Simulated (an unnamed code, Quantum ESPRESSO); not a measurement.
# Work function of Pt(111), 5 layers, one monolayer of C on hcp sites, part 3 of 6

How much energy does it take to lift an electron out of Pt(111), 5 layers, one monolayer of C on hcp sites, and how far do the settings matter?

Quantum ESPRESSO 7.5; plane-wave DFT, PBE, GBRV ultrasoft pseudopotentials; geometry and cross-check by the unnamed code with PAW datasets.

So far. Step 4 (Electrostatic potential): The vacuum is flat to 0.1 meV/Å, so its level is well defined. Inside the slab the curve depends on the local part of the pseudopotentials; only the vacuum level has a meaning of its own. Step 5 (Planar and running averages): Where the running mean is not flat inside, average.x's window, rounded to the grid, doesn't match the spacings there.

### Step 6. Valence density

plot_num = 0 writes the valence density.

The input, rho.in:

```
&inputpp
  prefix = 'scf'
  outdir = './out'
  filplot = 'rho.dat'
  plot_num = 0
/
```

Started as:

```console
OMP_NUM_THREADS=1 mpirun -n 4 pp.x -in rho.in > rho.out
```

What it wrote:

```text
[banner, memory and clock lines left out]
Program POST-PROC v.7.5 starts

          URL

     ./out/scf.save/

     IMPORTANT: XC functional enforced from input :
     Exchange-correlation= PBE
                           (   1   4   3   4   0   0   0)
     Any further DFT definition will be discarded
     Please, verify this is what you really want

     negative rho (up, down):  8.658E-01 0.000E+00

     Adding external electric field

     Computed dipole along edir(3) :
        Dipole               -0.0460 Ry au,         -0.1169 Debye
        Dipole field         -0.0005 Ry au,

        Potential amp.        0.0467 Ry
        Total length         50.8917 bohr

     Calling punch_plot, plot_num =   0
     Writing data to file  rho.dat
     Message from routine chdens:
     namelist plot not found or invalid, exiting
```

Numbers from this step:

* electrons by integration: 84.00 e

The valence density, planar mean oscillates, so the rows of the table below give means over windows of 1 Å about each position, cut where the curve ends. Its maxima inside the range that stand out by 2 % of the span (Å: e/Å³): 8.1: 1.80, 8.5: 1.81, 10.3: 1.80, 10.8: 1.81, 12.6: 1.81, 13.1: 1.81, 15.0: 1.81, 15.4: 1.81, 17.4: 1.81, 17.9: 1.88. Its minima: 8.3: 1.68, 9.5: 0.323, 10.5: 1.69, 11.7: 0.321, 12.9: 1.69, 14.0: 0.286, 15.2: 1.68, 16.4: 0.246, 17.6: 1.74.

Mean over planes. The valence density, planar mean by z; means over each step:

| z (Å) | valence density, planar mean (e/Å³) |
| --- | --- |
| 4 | 2.6e-5 |
| 5 | 4.1e-4 |
| 6 | 0.00705 |
| 7 | 0.136 |
| 8 | 1.41 |
| 9 | 0.880 |
| 10 | 1.07 |
| 11 | 1.24 |
| 12 | 0.698 |
| 13 | 1.56 |
| 14 | 0.418 |
| 15 | 1.57 |
| 16 | 0.663 |
| 17 | 0.914 |
| 18 | 1.49 |
| 19 | 0.502 |
| 20 | 0.0678 |
| 21 | 0.00256 |
| 22 | 9.9e-5 |

Valence density in the ca plane at fractional y = 0.667, with atoms of Pt and C within 0.2 Å of it. It is the smooth field of the valence electrons, not physical close to the nuclei.

Values in e/Å³, 5 rows by 16 columns, each cell a mean:
```
0.5 0.3 0.4 0.3 2.1 3.8 0.4 0.5 1.0 0.6 0.0 0.0 0.0 0.0 0.0 0.0
0.3 0.2 0.2 0.3 3.4 2.8 0.5 0.3 1.1 1.0 0.0 0.0 0.0 0.0 0.0 0.0
0.5 0.3 0.5 0.4 1.9 3.7 0.4 0.5 1.0 0.5 0.0 0.0 0.0 0.0 0.0 0.0
1.3 0.5 1.1 0.8 0.4 0.6 0.3 1.2 0.6 0.1 0.0 0.0 0.0 0.0 0.0 0.0
1.3 0.5 1.1 0.7 0.4 0.6 0.3 1.3 0.7 0.1 0.0 0.0 0.0 0.0 0.0 0.0
```
Columns run along c (16.0 Å, from fractional 0.37 to 0.94 of the cell), rows up along a (2.8 Å). Atoms in or near the plane, at fractional coordinates: Pt at (0.54, 0.67), C at (0.67, 0.67).

The density integrates to 84.000 electrons, as the 84 of the input ask.

### Step 7. Projected density of states

projwfc.x splits the states by atom and orbital; the spilling says how much the atomic basis misses.

The input, pdos.in:

```
&projwfc
  prefix = 'scf'
  outdir = './out'
  filpdos = 'pdos'
  Emin = -1.823
  Emax = 10.177
  DeltaE = 0.1
  ngauss = 0
  degauss = 0.01
/
```

Started as:

```console
OMP_NUM_THREADS=1 mpirun -n 4 projwfc.x -in pdos.in > pdos.out
```

What it wrote:

```text
[banner, memory and clock lines left out]
Program PROJWFC v.7.5 starts

          URL

     ./out/scf.save/

     IMPORTANT: XC functional enforced from input :
     Exchange-correlation= PBE
                           (   1   4   3   4   0   0   0)
     Any further DFT definition will be discarded
     Please, verify this is what you really want

     negative rho (up, down):  8.658E-01 0.000E+00

     Adding external electric field

     Computed dipole along edir(3) :
        Dipole               -0.0460 Ry au,         -0.1169 Debye
        Dipole field         -0.0005 Ry au,

        Potential amp.        0.0467 Ry
        Total length         50.8917 bohr

     Gaussian broadening (read from input): ngauss,degauss=   0    0.010000

     Calling projwave ....
     one sub-group per band group will be used

     linear algebra parallelized on   4 procs

  Problem Sizes
  natomwfc =           64
  nx       =           32
  nbnd     =           50
  nkstot   =           74
  npwx     =         1388
  nkb      =           98

     Atomic states used for projection
     (read from pseudopotential files):

     state #   1: atom   1 (Pt ), wfc  1 (l=1 m= 1)
     state #   2: atom   1 (Pt ), wfc  1 (l=1 m= 2)
     state #   3: atom   1 (Pt ), wfc  1 (l=1 m= 3)
     state #   4: atom   1 (Pt ), wfc  2 (l=2 m= 1)
     state #   5: atom   1 (Pt ), wfc  2 (l=2 m= 2)
     state #   6: atom   1 (Pt ), wfc  2 (l=2 m= 3)
     state #   7: atom   1 (Pt ), wfc  2 (l=2 m= 4)
     state #   8: atom   1 (Pt ), wfc  2 (l=2 m= 5)
     state #   9: atom   1 (Pt ), wfc  3 (l=0 m= 1)
     state #  10: atom   1 (Pt ), wfc  4 (l=1 m= 1)
     state #  11: atom   1 (Pt ), wfc  4 (l=1 m= 2)
     state #  12: atom   1 (Pt ), wfc  4 (l=1 m= 3)
     state #  13: atom   2 (Pt ), wfc  1 (l=1 m= 1)
     state #  14: atom   2 (Pt ), wfc  1 (l=1 m= 2)
     state #  15: atom   2 (Pt ), wfc  1 (l=1 m= 3)
     state #  16: atom   2 (Pt ), wfc  2 (l=2 m= 1)
     state #  17: atom   2 (Pt ), wfc  2 (l=2 m= 2)
     state #  18: atom   2 (Pt ), wfc  2 (l=2 m= 3)
     state #  19: atom   2 (Pt ), wfc  2 (l=2 m= 4)
     state #  20: atom   2 (Pt ), wfc  2 (l=2 m= 5)
     state #  21: atom   2 (Pt ), wfc  3 (l=0 m= 1)
     state #  22: atom   2 (Pt ), wfc  4 (l=1 m= 1)
     state #  23: atom   2 (Pt ), wfc  4 (l=1 m= 2)
     state #  24: atom   2 (Pt ), wfc  4 (l=1 m= 3)
     state #  25: atom   3 (Pt ), wfc  1 (l=1 m= 1)
     state #  26: atom   3 (Pt ), wfc  1 (l=1 m= 2)
     state #  27: atom   3 (Pt ), wfc  1 (l=1 m= 3)
     state #  28: atom   3 (Pt ), wfc  2 (l=2 m= 1)
     state #  29: atom   3 (Pt ), wfc  2 (l=2 m= 2)
     state #  30: atom   3 (Pt ), wfc  2 (l=2 m= 3)
     state #  31: atom   3 (Pt ), wfc  2 (l=2 m= 4)
     state #  32: atom   3 (Pt ), wfc  2 (l=2 m= 5)
     state #  33: atom   3 (Pt ), wfc  3 (l=0 m= 1)
     state #  34: atom   3 (Pt ), wfc  4 (l=1 m= 1)
     state #  35: atom   3 (Pt ), wfc  4 (l=1 m= 2)
     state #  36: atom   3 (Pt ), wfc  4 (l=1 m= 3)
     state #  37: atom   4 (Pt ), wfc  1 (l=1 m= 1)
     state #  38: atom   4 (Pt ), wfc  1 (l=1 m= 2)
     state #  39: atom   4 (Pt ), wfc  1 (l=1 m= 3)
     state #  40: atom   4 (Pt ), wfc  2 (l=2 m= 1)
     state #  41: atom   4 (Pt ), wfc  2 (l=2 m= 2)
     state #  42: atom   4 (Pt ), wfc  2 (l=2 m= 3)
     state #  43: atom   4 (Pt ), wfc  2 (l=2 m= 4)
     state #  44: atom   4 (Pt ), wfc  2 (l=2 m= 5)
     state #  45: atom   4 (Pt ), wfc  3 (l=0 m= 1)
     state #  46: atom   4 (Pt ), wfc  4 (l=1 m= 1)
     state #  47: atom   4 (Pt ), wfc  4 (l=1 m= 2)
     state #  48: atom   4 (Pt ), wfc  4 (l=1 m= 3)
     state #  49: atom   5 (Pt ), wfc  1 (l=1 m= 1)
     state #  50: atom   5 (Pt ), wfc  1 (l=1 m= 2)
     state #  51: atom   5 (Pt ), wfc  1 (l=1 m= 3)
     state #  52: atom   5 (Pt ), wfc  2 (l=2 m= 1)
     state #  53: atom   5 (Pt ), wfc  2 (l=2 m= 2)
     state #  54: atom   5 (Pt ), wfc  2 (l=2 m= 3)
     state #  55: atom   5 (Pt ), wfc  2 (l=2 m= 4)
     state #  56: atom   5 (Pt ), wfc  2 (l=2 m= 5)
     state #  57: atom   5 (Pt ), wfc  3 (l=0 m= 1)
     state #  58: atom   5 (Pt ), wfc  4 (l=1 m= 1)
     state #  59: atom   5 (Pt ), wfc  4 (l=1 m= 2)
     state #  60: atom   5 (Pt ), wfc  4 (l=1 m= 3)
     state #  61: atom   6 (C  ), wfc  1 (l=0 m= 1)
     state #  62: atom   6 (C  ), wfc  2 (l=1 m= 1)
     state #  63: atom   6 (C  ), wfc  2 (l=1 m= 2)
     state #  64: atom   6 (C  ), wfc  2 (l=1 m= 3)

[... projections of each state ...]
Lowdin Charges:

     Atom #   1: total charge =  15.9899, s =  0.4355,
     Atom #   1: total charge =  15.9899, p =  6.8595, pz=  2.1922, px=  2.3336, py=  2.3336,
     Atom #   1: total charge =  15.9899, d =  8.6950, dz2=  1.7684, dxz=  1.8170, dyz=  1.8170, dx2-y2=  1.6463, dxy=  1.6463,
     Atom #   2: total charge =  15.9854, s =  0.3482,
     Atom #   2: total charge =  15.9854, p =  7.0023, pz=  2.3429, px=  2.3297, py=  2.3297,
     Atom #   2: total charge =  15.9854, d =  8.6349, dz2=  1.6384, dxz=  1.7847, dyz=  1.7847, dx2-y2=  1.7136, dxy=  1.7136,
     Atom #   3: total charge =  15.9928, s =  0.3496,
     Atom #   3: total charge =  15.9928, p =  6.9933, pz=  2.3300, px=  2.3317, py=  2.3317,
     Atom #   3: total charge =  15.9928, d =  8.6499, dz2=  1.6724, dxz=  1.7831, dyz=  1.7831, dx2-y2=  1.7057, dxy=  1.7057,
     Atom #   4: total charge =  16.0631, s =  0.3618,
     Atom #   4: total charge =  16.0631, p =  6.9944, pz=  2.3090, px=  2.3427, py=  2.3427,
     Atom #   4: total charge =  16.0631, d =  8.7070, dz2=  1.7087, dxz=  1.8210, dyz=  1.8210, dx2-y2=  1.6781, dxy=  1.6781,
     Atom #   5: total charge =  15.9734, s =  0.3990,
     Atom #   5: total charge =  15.9734, p =  7.1110, pz=  2.3909, px=  2.3601, py=  2.3601,
     Atom #   5: total charge =  15.9734, d =  8.4635, dz2=  1.7663, dxz=  1.6259, dyz=  1.6259, dx2-y2=  1.7227, dxy=  1.7227,
     Atom #   6: total charge =   3.9023, s =  1.3470,
     Atom #   6: total charge =   3.9023, p =  2.5554, pz=  0.9137, px=  0.8209, py=  0.8209,
     Atom #   6: total charge =   3.9023, d =  0.0000, dz2=  0.0000, dxz=  0.0000, dyz=  0.0000, dx2-y2=  0.0000, dxy=  0.0000,
     Spilling Parameter:   0.0011
```

Read from the output:

```
spilling of the projection : 0.0011
```

Projected DOS an atom over height of the atomic layer and energy from the Fermi level. Columns are the atomic layers from the bottom up.

Values in states/eV, 22 rows by 6 columns, each cell a mean:
```
0.31 0.13 0.17 0.21 0.31 0.33
0.41 0.22 0.23 0.39 0.35 0.46
0.87 0.75 0.77 0.86 0.36 0.83
1.54 1.87 1.69 1.19 0.49 0.74
1.93 1.60 1.42 1.22 0.64 0.91
1.75 1.25 1.16 1.72 0.69 0.35
1.74 1.20 1.17 1.74 0.80 0.39
1.90 0.93 1.42 1.26 0.83 0.44
1.62 1.19 1.44 1.49 0.49 0.14
1.68 1.08 0.96 1.33 0.69 0.16
2.54 1.62 1.76 1.81 0.90 0.23
1.76 2.11 1.95 2.11 1.30 0.21
1.20 1.54 1.62 1.79 0.72 0.23
1.16 1.44 1.81 1.41 1.15 0.20
1.02 1.19 1.19 1.40 1.58 0.32
0.74 1.06 1.03 0.87 2.06 0.47
1.22 1.78 1.24 1.12 2.10 0.44
0.74 1.54 1.44 1.25 1.59 0.30
0.41 1.10 1.09 0.77 1.11 0.23
0.30 0.62 0.58 0.33 0.72 0.20
0.11 0.23 0.24 0.24 1.28 0.45
0.08 0.14 0.15 0.24 1.11 0.36
```
Columns: height of the atomic layer (Å) from 8.3 to 18.8 (not evenly spaced); rows upwards: energy from the Fermi level (eV) from -8 to 1.5.

The atomic orbitals miss 0.1 % of the occupied states; for empty states the projections can miss much more.

### Step 8. SCF with pw.x: open boundaries by the effective screening medium

Open boundaries by another road: assume_isolated = 'esm' with bc1, the slab centred on z = 0.

The input, esm.in:

```
&control
  prefix = 'esm'
  outdir = './out'
  pseudo_dir = './pseudo'
  calculation = 'scf'
  tprnfor = .true.
/
&system
  ibrav = 0
  nat = 6
  ntyp = 2
  ecutwfc = 40
  ecutrho = 200
  occupations = 'smearing'
  smearing = 'mv'
  degauss = 0.02
  assume_isolated = 'esm'
  esm_bc = 'bc1'
/
&electrons
  conv_thr = 1e-07
  mixing_beta = 0.4
  electron_maxstep = 120
  mixing_mode = 'local-TF'
/
ATOMIC_SPECIES
  Pt  195.0840  pt_pbe_v1.4.uspp.F.UPF
  C   12.0110  c_pbe_v1.2.uspp.F.UPF
CELL_PARAMETERS angstrom
  2.77185858225975 0.00000000002887 0.00000000000000
  1.38592929110487 2.40049994794929 0.00000000000000
  0.00000000000000 0.00000000000000 28.05285222090000
ATOMIC_POSITIONS crystal
  Pt  0.666666666667 0.666666666667 -0.187766196993
  Pt  -0.000000000000 -0.000000000000 -0.107089443093
  Pt  0.333333333333 0.333333333333 -0.026412689193
  Pt  0.666666666667 0.666666666667 0.057223209934
  Pt  -0.000000000000 -0.000000000000 0.145457983478
  C   0.666666666667 0.666666666667 0.187766196993
K_POINTS automatic
  12 12 1 0 0 0
```

Started as:

```console
OMP_NUM_THREADS=1 mpirun -n 4 pw.x -nk 4 -in esm.in > esm.out
```

What it wrote:

```text
[banner, memory and clock lines left out]
Program PWSCF v.7.5 starts
[citation notice left out]

[...]
Message from routine setup:
[...]
bravais-lattice index     =            0
     lattice parameter (alat)  =       5.2381  a.u.
     unit-cell volume          =    1259.6399 (a.u.)^3
     number of atoms/cell      =            6
     number of atomic types    =            2
     number of electrons       =        84.00
     number of Kohn-Sham states=           50
     kinetic-energy cutoff     =      40.0000  Ry
     charge density cutoff     =     200.0000  Ry
     scf convergence threshold =      1.0E-07
     mixing beta               =       0.4000
     number of iterations used =            8  local-TF  mixing
     Exchange-correlation= SLA  PW   PBE  PBE
                           (   1   4   3   4   0   0   0)

     Effective Screening Medium Method
     Boundary Conditions: Vacuum-Slab-Vacuum
     total charge in unit cell        =   0.0000
     grid points for fit at edges     =        4

[...]
PseudoPot. # 1 for Pt read from file:
     ./pseudo/pt_pbe_v1.4.uspp.F.UPF
     Pseudo is Ultrasoft + core correction, Zval = 16.0
     Generated by new atomic code, or converted to UPF format
     Using radial grid of  985 points,  6 beta functions with:
                l(1) =   0
                l(2) =   0
                l(3) =   1
                l(4) =   1
                l(5) =   2
                l(6) =   2
     Q(r) pseudized with  8 coefficients,  rinner =    1.300   1.300   1.300
                                                       1.300   1.300

     PseudoPot. # 2 for C  read from file:
     ./pseudo/c_pbe_v1.2.uspp.F.UPF
     Pseudo is Ultrasoft + core correction, Zval =  4.0
     Generated by new atomic code, or converted to UPF format
     Using radial grid of  721 points,  4 beta functions with:
                l(1) =   0
                l(2) =   0
                l(3) =   1
                l(4) =   1
     Q(r) pseudized with  8 coefficients,  rinner =    1.100   1.100   1.100

     atomic species   valence    mass     pseudopotential
     Pt               16.00   195.08400     Pt( 1.00)
     C                 4.00    12.01100     C ( 1.00)

      6 Sym. Ops. (no inversion) found

[...]
number of k points=    19  Marzari-Vanderbilt smearing, width (Ry)=  0.0200
[...]
Dense  grid:    60293 G-vectors     FFT dimensions: (  24,  24, 240)

     Smooth grid:    43113 G-vectors     FFT dimensions: (  24,  24, 216)

     Initial potential from superposition of free atoms

     starting charge      81.4999, renormalised to      84.0000

     negative rho (up, down):  9.293E-01 0.000E+00
     Starting wfcs are   64 randomized atomic wfcs

     Self-consistent Calculation

     iteration #  1     ecut=    40.00 Ry     beta= 0.40
     Davidson diagonalization with overlap
     c_bands:  2 eigenvalues not converged
     c_bands:  2 eigenvalues not converged
     ethr =  1.00E-02,  avg # of iterations =  8.6

     negative rho (up, down):  9.213E-01 0.000E+00

     total energy              =   -1058.11553225 Ry
     estimated scf accuracy    <     392.10610909 Ry

     iteration #  2     ecut=    40.00 Ry     beta= 0.40
[...]
negative rho (up, down):  8.782E-01 0.000E+00

[...]
total energy              =   -1063.86412388 Ry
     estimated scf accuracy    <       7.51889045 Ry

     iteration #  3     ecut=    40.00 Ry     beta= 0.40
[...]
negative rho (up, down):  8.556E-01 0.000E+00

[...]
total energy              =   -1063.55084785 Ry
     estimated scf accuracy    <       6.09907907 Ry

     iteration #  4     ecut=    40.00 Ry     beta= 0.40
[...]
negative rho (up, down):  8.576E-01 0.000E+00

[...]
total energy              =   -1064.11592058 Ry
     estimated scf accuracy    <       0.54817292 Ry

     iteration #  5     ecut=    40.00 Ry     beta= 0.40
[...]
negative rho (up, down):  8.601E-01 0.000E+00

[...]
total energy              =   -1064.85104608 Ry
     estimated scf accuracy    <       2.07111417 Ry

     iteration #  6     ecut=    40.00 Ry     beta= 0.40
[...]
negative rho (up, down):  8.582E-01 0.000E+00

[...]
total energy              =   -1064.93457121 Ry
     estimated scf accuracy    <       2.02565331 Ry

[...]
iteration # 29     ecut=    40.00 Ry     beta= 0.40
[...]
negative rho (up, down):  8.647E-01 0.000E+00

[...]
total energy              =   -1064.65560894 Ry
     estimated scf accuracy    <       0.00000679 Ry

     iteration # 30     ecut=    40.00 Ry     beta= 0.40
[...]
negative rho (up, down):  8.647E-01 0.000E+00

[...]
total energy              =   -1064.65559497 Ry
     estimated scf accuracy    <       0.00000177 Ry

     iteration # 31     ecut=    40.00 Ry     beta= 0.40
[...]
negative rho (up, down):  8.647E-01 0.000E+00

[...]
total energy              =   -1064.65552742 Ry
     estimated scf accuracy    <       0.00000015 Ry

     iteration # 32     ecut=    40.00 Ry     beta= 0.40
[...]
negative rho (up, down):  8.647E-01 0.000E+00

[...]
End of self-consistent calculation

          k = 0.0000 0.0000 0.0000 (  5303 PWs)   bands (ev):

   -60.0590 -59.9270 -59.9270 -58.9201 -58.6928 -58.6223 -58.6223 -58.5846
   -58.5846 -58.4676 -58.4676 -58.4666 -58.2212 -58.2212 -58.1000 -20.0721
   -15.6700 -14.5464 -13.5115 -13.4877 -13.1121 -11.9901 -11.9901 -10.5266
    -9.9227  -9.6743  -9.6743  -9.6055  -9.5727  -9.5727  -9.4887  -9.4887
    -9.1131  -9.1131  -9.0255  -9.0255  -8.3591  -7.6004  -7.6004  -7.3034
    -7.3034  -6.6893  -6.6893  -6.0918  -6.0918  -5.9328  -5.5413  -1.6670
    -1.6670  -0.9379

          k =-0.0000 0.0962 0.0000 (  5385 PWs)   bands (ev):

   -60.0554 -59.9535 -59.9335 -58.9138 -58.6987 -58.6402 -58.6293 -58.6097
   -58.5901 -58.4919 -58.4735 -58.4643 -58.2453 -58.2272 -58.0976 -19.9119
   -15.4279 -14.3265 -13.3628 -13.2780 -12.8785 -12.1853 -11.8415 -10.6633
   -10.0688  -9.8878  -9.8058  -9.5437  -9.5356  -9.4761  -9.4385  -9.3670
    -9.2252  -9.0145  -9.0050  -8.8862  -8.7426  -7.7594  -7.7280  -7.2822
    -7.2649  -6.9617  -6.6872  -6.1846  -6.0794  -5.4928  -4.6427  -1.8763
    -1.6518  -0.7719

[...]
the Fermi energy is    -6.0076 ev

!    total energy              =   -1064.65552383 Ry
     estimated scf accuracy    <       0.00000007 Ry
     smearing contrib. (-TS)   =       0.00018301 Ry
     internal energy E=F+TS    =   -1064.65570684 Ry

     The total energy is F=E-TS. E is the sum of the following terms:
     one-electron contribution =   28209.97284722 Ry
     hartree contribution      =  -14116.15233862 Ry
     xc contribution           =    -287.99731706 Ry
     ewald contribution        =  -14870.47889838 Ry

     convergence has been achieved in  32 iterations

     negative rho (up, down):  8.647E-01 0.000E+00

     Forces acting on atoms (cartesian axes, Ry/au):

     atom    1 type  1   force =     0.00000000    0.00000000   -0.01843703
     atom    2 type  1   force =    -0.00000000   -0.00000000    0.00552086
     atom    3 type  1   force =     0.00000000    0.00000000    0.01409080
     atom    4 type  1   force =     0.00000000    0.00000000   -0.00023701
     atom    5 type  1   force =    -0.00000000   -0.00000000    0.00007577
     atom    6 type  2   force =     0.00000000    0.00000000   -0.00101756

     Total force =     0.023876     Total SCF correction =     0.002789
     SCF correction compared to forces is large: reduce conv_thr to get better values

[...]
```

This step gave:

```
Fermi energy                                                   : -6.008 eV
vacuum line at the lower end of the cell, over the Fermi level : 5.686 eV
vacuum line at the upper end of the cell, over the Fermi level : 6.329 eV
```

The potential energy, planar mean oscillates, so the rows of the table below give means over windows of 2.34 Å about each position, cut where the curve ends. Its maxima inside the range that stand out by 2 % of the span (Å: eV): -4.2: -0.312, -1.9: -0.468, 0.5: 0.238, 2.8: 0.588. Its minima: -5.3: -25.1, -3.0: -25.3, -0.7: -25.3, 1.6: -25.3, 4.1: -26.8.

Electrostatic potential energy of an electron; zero at the Fermi level. Potential energy, planar mean against z; means over each step:

| z (Å) | potential energy, planar mean (eV) |
| --- | --- |
| -12.86 | 5.69 |
| -10.52 | 5.69 |
| -8.18 | 5.60 |
| -5.84 | -9.45 |
| -3.50 | -12.2 |
| -1.16 | -12.2 |
| 1.18 | -11.7 |
| 3.52 | -12.5 |
| 5.86 | -1.72 |
| 8.20 | 6.31 |
| 10.54 | 6.33 |
| 12.88 | 6.33 |

The vacuum levels are read from the outermost 0.7 Å of the cell on either side.

The run needed 32 iterations to bring the estimated error under 1e-07 Ry; the largest force on any atom, held or free, is 0.47 eV/Å.

The upper level is 6.329 eV against 6.338 eV from the periodic run.

[end of part 3 of 6]

[Logs are printed without paths, hosts, clocks, repeated set-up lines and the standing remarks that a program may print on its own settings, such as how far it seeks lower states.]

[Hosts, paths, dates, database ids (printed as entryN), source tags and the programs' standing remarks are cut or masked in the printed files.]

[Maps of the electrostatic potential energy from the unnamed code leave out the sawtooth potential of an applied field or a dipole correction, so their vacuum need not be flat; planar profiles and work functions include it.]
